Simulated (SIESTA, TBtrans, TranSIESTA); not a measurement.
# TZP with long orbitals against a PBE, DZP reference: atomic chains with a guest or a stretched bond

How far does the conductance move between the reference level (PBE, DZP, open boundaries) and TZP with long orbitals, and what does the change save or cost?

Set-up. SIESTA 5.4.2 with TranSIESTA and TBtrans: numerical atomic orbitals, PseudoDojo norm-conserving files converted to PSML, energy shift 0.01 Ry unless named, half-infinite leads by self-energies, 300 K. The conductance is the thermal mean of T(E) in units of G0 = 2e²/h for one cell. Reference: PBE, DZP, open boundaries. Compared level: TZP at an energy shift of 0.002 Ry. Both levels of a row ran on one geometry, relaxed or as built as listed.

What came out:

| row | junction | relaxed | channels of the lead, reference | G (G0), reference | G (G0), TZP with long orbitals | ratio | r.m.s. difference of T(E), ±0.6 eV | core-min, reference | core-min, TZP with long orbitals |
| --- | --- | --- | --- | --- | --- | --- | --- | --- | --- |
| 1 | Pb chain with one Ti atom in line | yes | 3.00 | 2.58 | 2.56 | 0.993 | 0.020 | 3.1 | 6.2 |
| 2 | BN in line between two Sn chains | yes | 3.00 | 1.17 | 1.15 | 0.983 | 0.015 | 2.1 | 4.0 |
| 3 | Ni chain with one bond drawn out by 0.9 Å | no | 3.49 | 1.09 | 1.28 | 1.17 | 0.11 | 12 | 16 |
| 4 | H2 in line between two Nb chains | yes | 6.00 | 1.04 | 1.06 | 1.01 | 0.017 | 2.8 | 4.6 |
| 5 | C3 chain between two Ga chains | yes | 3.00 | 1.04 | 1.00 | 0.965 | 0.021 | 2.1 | 3.7 |
| 6 | Ru chain with one bond drawn out by 1.4 Å | no | 6.00 | 0.989 | 1.06 | 1.07 | 0.036 | 2.3 | 3.8 |
| 7 | Ag chain with one bond drawn out by 0.5 Å | no | 1.00 | 0.938 | 0.931 | 0.993 | 0.012 | 0.97 | 1.5 |
| 8 | 3 Li atoms in a Sc chain | no | 3.00 | 0.743 | 0.734 | 0.987 | 0.028 | 3.1 | 4.8 |
| 9 | C6 chain between two Ta chains | yes | 6.00 | 0.619 | 0.578 | 0.934 | 0.052 | 3.2 | 6.1 |

**Answer.** 8 of the 9 junctions come within 10 % of PBE with DZP, and 9 within a factor of 2. The geometric mean of the ratios, exp of the mean of their logarithms, is exp(0.010) = 1.01; ratios over 1.02: 2, under 0.98: 2; without the row that departs most the mean is 0.992. The largest departure in the logarithm is row 3 (Ni chain with one bond drawn out by 0.9 Å), a ratio of 1.17; it is spin-polarised, so another magnetic solution can be part of the cause. The cost is 1.4 to 2.0 times that of the reference, 1.7 at the median.

Caveats: DZP is a reference here, not the truth: the basis is incomplete, most of all across vacuum, semilocal functionals misplace levels, and spin-orbit coupling is left out. Row 3 is spin-polarised from a ferromagnetic start (T and channels are means of the spins), the others not, though low-coordinated Nb, Ru, Ta and Ti can carry moments. Times come from shared hosts. Of the 420 sessions of this class, the number left out whole is 136, for an early edition of the runs, faulty files, no convergence, a gapped lead or one at a band edge, G over 15 % from T(E_F), a Fermi level near vacuum, forces over 9 eV/Å or a relaxation far from its end, over 0.1 electron out of balance, couplings past the next layer or a poor join to the electrodes, a rerun that disagreed, or no guest. 63 sessions, partly the same, have records that are kept apart from joined tables.

Measured cost of this study's runs, whether or not they are used above, on shared hosts:

| program | run | level | formula | atoms | k-mesh | basis | transverse mesh | hardware | runs | wall time |
| --- | --- | --- | --- | --- | --- | --- | --- | --- | --- | --- |
| SIESTA | relaxation | PBE | TiPb10; Sn10BN; Ta2C | 11 to 18 | 1×1×3 | DZP | – | 4 MPI ranks of Arm Neoverse V1 | 3 | 2.3 to 8.2 min each |
| SIESTA | SCF | PBE | Pb; Sn; Ta | 3 to 4 | 1×1×2 | DZP; TZP | 1×1 | 4 MPI ranks of Arm Neoverse V1 | 6 | 4.3 to 8.2 s each |
| TranSIESTA | SCF | PBE | TiPb10; Sn10BN; Ta2C | 11 to 18 | 1×1×2 | DZP; TZP | 1×1 | 4 MPI ranks of Arm Neoverse V1 | 6 | 26 to 83 s each |
| TBtrans | transmission | PBE | TiPb10; Sn10BN; Ta2C | 11 to 18 | 1×1×2 | DZP; TZP | 1×1 | 4 MPI ranks of Arm Neoverse V1 | 6 | 1.5 to 6.3 s each |
| SIESTA | SCF | PBE, spin-polarised | Ni | 4 | 1×1×2 | DZP; TZP | 1×1 | 4 MPI ranks of Arm Neoverse V1 | 2 | 5.7 to 7 s each |
| TranSIESTA | SCF | PBE, spin-polarised | Ni | 12 | 1×1×2 | DZP; TZP | 1×1 | 4 MPI ranks of Arm Neoverse V1 | 2 | 2.7 to 3.6 min each |
| TBtrans | transmission | PBE, spin-polarised | Ni | 12 | 1×1×2 | DZP; TZP | 1×1 | 4 MPI ranks of Arm Neoverse V1 | 2 | 4.9 to 9.8 s each |
| SIESTA | relaxation | PBE | Nb6H | 14 | 1×1×4 | DZP | – | 4 MPI ranks of Arm Neoverse V2 | 1 | 4.4 min |
| SIESTA | SCF | PBE | Nb | 4 | 1×1×2 | DZP; TZP | 1×1 | 4 MPI ranks of Arm Neoverse V2 | 2 | 4.4 to 7.4 s each |
| TranSIESTA | SCF | PBE | Nb6H | 14 | 1×1×2 | DZP; TZP | 1×1 | 4 MPI ranks of Arm Neoverse V2 | 2 | 36 to 57 s each |
| TBtrans | transmission | PBE | Nb6H | 14 | 1×1×2 | DZP; TZP | 1×1 | 4 MPI ranks of Arm Neoverse V2 | 2 | 2.5 to 4.8 s each |
| SIESTA | relaxation | PBE | Ga10C3 | 13 | 1×1×4 | DZP | – | 2 MPI ranks of Arm Neoverse V1 | 1 | 6 min |
| SIESTA | SCF | PBE | Ga; Sc | 3 | 1×1×2 | DZP; TZP | 1×1 | 2 MPI ranks of Arm Neoverse V1 | 4 | 6.3 to 13 s each |
| TranSIESTA | SCF | PBE | Ga10C3; Li3Sc10 | 13 | 1×1×2 | DZP; TZP | 1×1 | 2 MPI ranks of Arm Neoverse V1 | 4 | 55 s to 2.1 min each |
| TBtrans | transmission | PBE | Ga10C3; Li3Sc10 | 13 | 1×1×2 | DZP; TZP | 1×1 | 2 MPI ranks of Arm Neoverse V1 | 4 | 2.5 to 5 s each |
| SIESTA | SCF | PBE | Ru; Ag | 3 to 4 | 1×1×2 | DZP; TZP | 1×1 | 2 MPI ranks of Arm Neoverse V2 | 4 | 4.1 to 11 s each |
| TranSIESTA | SCF | PBE | Ru; Ag | 10 to 12 | 1×1×2 | DZP; TZP | 1×1 | 2 MPI ranks of Arm Neoverse V2 | 4 | 23 to 95 s each |
| TBtrans | transmission | PBE | Ru; Ag | 10 to 12 | 1×1×2 | DZP; TZP | 1×1 | 2 MPI ranks of Arm Neoverse V2 | 4 | 2.1 to 8.8 s each |

Each time is that of one step. Some steps read the files of earlier runs, which need not all be listed here.
